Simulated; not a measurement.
# Thickness series of a Hf/Li2O/Hf junction, part 6 of 6

How fast does the current through Hf/Li2O/Hf fall with each added layer? Both electrodes are Hf hcp(0001); the barrier is Li2O fluorite(111) (whole trilayers). In the first transport cell, after relaxation, the nearest pair of electrode and barrier is Hf–Li at 3.46 Å, at a slant, at the lower face and Hf–Li at 3.69 Å, at a slant, at the upper one. All share a net of side 3.2 Å, which strains the lower electrode by +0.0 % and the barrier by -2.3 %, against typed lattice constants near PBE's. The first steps treat the bulk electrodes alone.

PBE DFT, plane waves, PAW files (the session's first sound run).

So far, transmission at the Fermi level (a spin, zone mean): step 4 (T(E) of the junction) 0.00889; step 5 (conductance, atomic planes in the barrier 6, gap between the electrodes 10.22 Å) 0.0398; step 6 (conductance, 31 atoms) 0.0119; step 8 (conductance on a fine mesh, atomic planes in the barrier 15, gap between the …) 3.9e-4.

### Step 12. The same cell, other settings, 28 atoms

This step: PBE DFT, plane waves, PAW files; ballistic transmission by layer matching between semi-infinite leads; changed: scf.convergence.dr2_threshold = 1e-06.

System of this step: Hf/Li2O/Hf. The cell holds 28 atoms: 22 Hf, 4 Li and 2 O. Cell: a = 3.200 Å, b = 3.200 Å, c = 74.692 Å, α = 90.0°, β = 90.0°, γ = 120.0°. Regions: left electrode, 11 atoms (11 Hf); barrier, 6 atoms (4 Li and 2 O); right electrode, 11 atoms (11 Hf). Vacuum lies along c.

This run repeats an earlier one, its twin (the conductance run, 6 atomic planes between the electrodes), with one setting changed (scf.convergence.dr2_threshold; files written aside). It is meant to test whether the numerical route changes the result or only the time. Where the input is shown as a difference, that is against the step before, not the twin.

The input, input.yaml:

```yaml
crystal:
  lattice:
    - [3.2, 0.0, 0.0]
    - [-1.6, 2.7712812921, 0.0]
    - [0.0, 0.0, 74.6915357029]
  atoms:
    - { symbol: Hf, position: [0.33333333, 0.66666667, 0.0937187853] }
    - { symbol: Hf, position: [0.0, 0.0, 0.1277158047] }
    - { symbol: Hf, position: [0.33333333, 0.66666667, 0.1617128241] }
    - { symbol: Hf, position: [0.0, 0.0, 0.1957098435] }
    - { symbol: Hf, position: [0.33333333, 0.66666667, 0.229706863] }
    - { symbol: Hf, position: [0.0, 0.0, 0.2637038824] }
    - { symbol: Hf, position: [0.33333333, 0.66666667, 0.2977009018] }
    - { symbol: Hf, position: [0.0, 0.0, 0.3316979212] }
    - { symbol: Hf, position: [0.33333333, 0.66666667, 0.3656949406] }
    - { symbol: Hf, position: [0.0, 0.0, 0.39969196] }
    - { symbol: Hf, position: [0.33333333, 0.66666667, 0.4315599433] }
    - { symbol: Li, position: [0.66666667, 0.33333333, 0.4706965589] }
    - { symbol: O, position: [0.0, 0.0, 0.4799285796] }
    - { symbol: Li, position: [0.33333333, 0.66666667, 0.4889302634] }
    - { symbol: Li, position: [0.0, 0.0, 0.5073814661] }
    - { symbol: O, position: [0.33333333, 0.66666667, 0.5159700601] }
    - { symbol: Li, position: [0.66666667, 0.33333333, 0.5256809774] }
    - { symbol: Hf, position: [0.0, 0.0, 0.5684245839] }
    - { symbol: Hf, position: [0.66666667, 0.33333333, 0.60030804] }
    - { symbol: Hf, position: [0.0, 0.0, 0.6343050594] }
    - { symbol: Hf, position: [0.66666667, 0.33333333, 0.6683020788] }
    - { symbol: Hf, position: [0.0, 0.0, 0.7022990982] }
    - { symbol: Hf, position: [0.66666667, 0.33333333, 0.7362961176] }
    - { symbol: Hf, position: [0.0, 0.0, 0.770293137] }
    - { symbol: Hf, position: [0.66666667, 0.33333333, 0.8042901565] }
    - { symbol: Hf, position: [0.0, 0.0, 0.8382871759] }
    - { symbol: Hf, position: [0.66666667, 0.33333333, 0.8722841953] }
    - { symbol: Hf, position: [0.0, 0.0, 0.9062812147] }
kpoints:
  mp_grid: { grid: [12, 12, 1] }
scf:
  occupations: { method: fermi_dirac, width: 0.1 }
  max_iter: 150
  convergence: { dr2_threshold: 1.0e-06 }
hamiltonian:
  xc: pbe
output:
  transmission:
    kmesh: [30, 30]
    e_range: [-0.26, 0.27]
    de: 0.0375
    leads: [[4, 6], [22, 24]]
```

Launch:

```
$ dft run input.yaml --threads 4 --pin off --max-ram 10240MiB --backend cpu --events-out ev --progress --plain --runs-dir out
```

Numbers of over 12 decimals in the logs are rounded to 6 here.

What it wrote:

```text
Engine: dft, aarch64-unknown-linux-gnu
Pseudopotentials: kind: paw
Pseudopotential: Hf, paw, valence charge 26, recommended cutoff 420 eV (normal), Hf.paw
Pseudopotential: Li, paw, valence charge 3, recommended cutoff 420 eV (normal), Li.paw
Pseudopotential: O, paw, valence charge 6, recommended cutoff 420 eV (normal), O.paw
Functional definition: PBE
  parameter kappa = 0.804
  parameter beta = 0.066725
  exchange = pbe_x(kappa = kappa, mu = beta*pi^2/3)
  correlation = pbe_c(beta = beta)
Crystal: 28 atoms, lattice volume = 662.372 Å³
Basis set: ecut = 420 eV, 13113 PW (Γ)
Bands: 358, of which v1, the nominal top of the filled ones, is band 298 counted from 1 (297 counted from 0)
Symmetry: 6 space group operations
Space group: P3m1 (ITA 156), of the structure as read, at distance tolerance 8.7e-5 Å
k-points: 19 of 144 (time reversal used)
Non-local potential: Hf, projectors of the file, l = 0: 3, l = 1: 2, l = 2: 2, l = 3: 3
Non-local potential: Li, projectors of the file, l = 0: 3, l = 1: 2, l = 2: 1
Non-local potential: O, projectors of the file, l = 0: 2, l = 1: 2, l = 2: 1
PAW form: soft (Blöchl's): semilocal exchange-correlation on the pseudo side does not see the compensation charge
PAW one-centre angular grid: Hf, 590 points (default); XC on 64 Gauss nodes
PAW one-centre angular grid: Li, 110 points (default); XC on 64 Gauss nodes
PAW one-centre angular grid: O, 110 points (default); XC on 64 Gauss nodes
Initial density: superposition of atomic densities (neutral atoms: chi_scale 0, normalization atom), corrected by the library's trained network
Initial wavefunctions: pseudopotential atomic-orbital guess
Functional: x = pbe(κ = 0.804, μ = 0.219515), c = pbe(β = 0.066725)
SCF iter   1: F=—  HF=-347826.430302 eV  |F-HF|=—  |Δ(HF+E_count)|=         —  Δρ=1.16e-2  dr2=1.18e2  ethr=1.77e-3  ⟨swp⟩=5.1  Hψ=20654  notcnv=0  defer=213
preconditioner: auto → LDOS  [metal: Δε(μ)=0.002 eV  Ē_g=16.926 eV  σ=0.100 eV  W_gap=0.00  n_scr=272 (ndim 8)  ℏωp=33.7 eV  f_vac=0.165  D(μ)=26.17/eV (n_scr^D=260)  β→1.0]
SCF iter   2: F=—  HF=-347825.798600 eV  |F-HF|=—  |Δ(HF+E_count)|=   6.32e-1  Δρ=2.94e-3  dr2=2.08e0  ethr=1.77e-3  ⟨swp⟩=2.1  Hψ=8341  notcnv=0  defer=234
SCF iter   3: F=—  HF=-347825.773779 eV  |F-HF|=—  |Δ(HF+E_count)|=   2.48e-2  Δρ=1.35e-3  dr2=8.44e-2  ethr=3.49e-4  ⟨swp⟩=2.0  Hψ=8101  notcnv=0  defer=244
SCF iter   4: F=—  HF=-347825.768396 eV  |F-HF|=—  |Δ(HF+E_count)|=   5.38e-3  Δρ=3.95e-4  dr2=2.53e-3  ethr=1.42e-5  ⟨swp⟩=2.0  Hψ=12241  notcnv=0  defer=244
SCF iter   5: F=—  HF=-347825.768278 eV  |F-HF|=—  |Δ(HF+E_count)|=   1.18e-4  Δρ=1.35e-4  dr2=3.45e-4  ethr=4.25e-7  ⟨swp⟩=2.4  Hψ=12093  notcnv=0  defer=244
SCF iter   6: F=—  HF=-347825.767266 eV  |F-HF|=—  |Δ(HF+E_count)|=   1.01e-3  Δρ=8.20e-5  dr2=1.71e-4  ethr=5.80e-8  ⟨swp⟩=2.1  Hψ=12437  notcnv=0  defer=222
SCF iter   7: F=—  HF=-347825.767257 eV  |F-HF|=—  |Δ(HF+E_count)|=   9.03e-6  Δρ=3.06e-5  dr2=3.25e-5  ethr=2.86e-8  ⟨swp⟩=2.1  Hψ=11777  notcnv=0  defer=222
SCF iter   8: F=—  HF=-347825.767260 eV  |F-HF|=—  |Δ(HF+E_count)|=   2.55e-6  Δρ=1.18e-5  dr2=8.02e-6  ethr=5.45e-9  ⟨swp⟩=2.1  Hψ=7841  notcnv=0  defer=222
SCF iter   9: F=-347825.767260 eV  HF=-347825.767260 eV  |F-HF|=2.87e-7  |Δ(HF+E_count)|=   8.47e-8  Δρ=3.92e-6  dr2=4.67e-7  ethr=1.68e-10  ⟨swp⟩=11.5  Hψ=29793  notcnv=0
SCF 1 converged in 9 iterations: F = -347825.767260 eV  dr2 = 4.67e-7
[...]
transmission: 509 of 5005 steps passed
transmission: 1004 of 5005 steps passed
[...]
transmission: 4006 of 5005 steps passed
WARN: the run was ended behind the SCF: a stop after 4289 completed steps of the transmission. The result of record stands; what else was asked for is given out only as far as it was finished by then, or is formed of that. The run will not end as completed
SCF converged after 9 iterations
Free energy (F): -347825.767260 eV
Harris-Foulkes:  -347825.767260 eV  (|F-HF|=2.87e-7)
Internal energy: -347824.973666 eV  (E = F + TS)
E sigma→0 (E₀):  -347825.370463 eV
Entropy (-TS):   -0.793594 eV (-28.343 meV/atom)
Fermi energy:    14.342436 eV
--- Per-component energies (eV) ---
  E_band       = -2477.479445
  E_kinetic    = 9768.087037
  E_local      = -910017.100574  (includes V_loc(G=0)·N_el)
  E_nonlocal   = -27412.586550
  E_hartree    = 450060.158014
  E_xc         = -6792.156094
  E_vxc        = -6098.430929  (∫ρ·V_xc dr)
  E_paw        = -152810.450709  (= ΣΔE_a)
  E_vpaw       = 31162.609065  (= ΣTr[D̂ρ^β])
  E_aug_tail   = 0.005026  (compensation charges beyond the density's cutoff)
  E_ewald      = 289379.070184
  E_smearing   = -0.793594  (= −TS)
  E_closure    = 0.000000  (closes the sum)
  Σ components = -347825.767260   (vs F -347825.767260, Δ=0.00e0)
--- Band table (eV; the first three rows and the last of 19) ---
  k-point 0: bands = [... 294 lower, 15.3294, 15.3294, 15.3319, 15.3319, 15.3475, 15.3475, 15.3477, 15.3477, ... 56 higher]
  k-point 1: bands = [... 294 lower, 15.0507, 15.0609, 15.0612, 15.0653, 15.1253, 15.1261, 15.1617, 15.1713, ... 56 higher]
  k-point 2: bands = [... 294 lower, 14.4558, 14.4589, 14.5902, 14.6322, 14.6585, 14.6813, 14.9157, 14.9166, ... 56 higher]
  k-point 18: bands = [... 294 lower, 13.3143, 13.3143, 14.1739, 14.1756, 14.2009, 14.2017, 14.2298, 14.2403, ... 56 higher]
Error: SIGTERM received: cancelled by the caller after 4289 completed steps of the transmission, in an analysis behind the self-consistent cycle: that cycle's result was reported, and what else the deck asks for behind it is given out only as far as it was finished by then, or is formed of that: a resume of the run directory makes the rest
```

Run time: 8.7 min. Hardware: 4 threads of Arm Neoverse V1, shared host; peak memory 6.1 GiB.

The run was cut off at the time limit after its SCF cycle had converged; no result of it is taken.

The program's message: “Error: SIGTERM received: cancelled by the caller after 4289 completed steps of the transmission, in an analysis behind the self-consistent cycle: that cycle's result was reported, and what else the de …”

### Step 13. Summary of results

```json
{"1/G at 10.2 Å gap": "0.0273 Ω um²", "1/G at 18.4 Å gap": "2.76 Ω um²", "decay constant β": "0.57 Å⁻¹"}
```

In words: A fit of ln G against d gives β = 0.57 Å⁻¹, and step by step the slopes are 0.44, 0.60 and 0.66 Å⁻¹. They differ by more than a fifth, so the fit is an average; how much of this is a real bend and how much error of the runs wasn't traced. At the Fermi level the layers of the barrier in the wide-window run (9 planes) hold from 0.0024 to 0.17 states an eV and atom. The program's largest error estimate on these conductances is 98 %, from the leads' potential steps, in the run that gave 1.1e13 S/m², so that value may be off by a large factor, and what is derived from it shares the doubt. In 4 of these 4 runs a lead's potential steps by more than 25 meV, which the program flags as too much. No spin-orbit coupling, phonons, disorder or image charges enter; the interfaces are ordered, one cell wide and lattice-matched by strain. Semilocal gaps are too small, which can bring a band edge of the barrier nearer to the Fermi level than it is.

[Logs are printed without paths, hosts, clocks, repeated set-up lines and the standing remarks that a program may print on its own settings, such as how far it seeks lower states.]

[Hosts, paths, dates, database ids (printed as entryN), source tags and the programs' standing remarks are cut or masked in the printed files.]
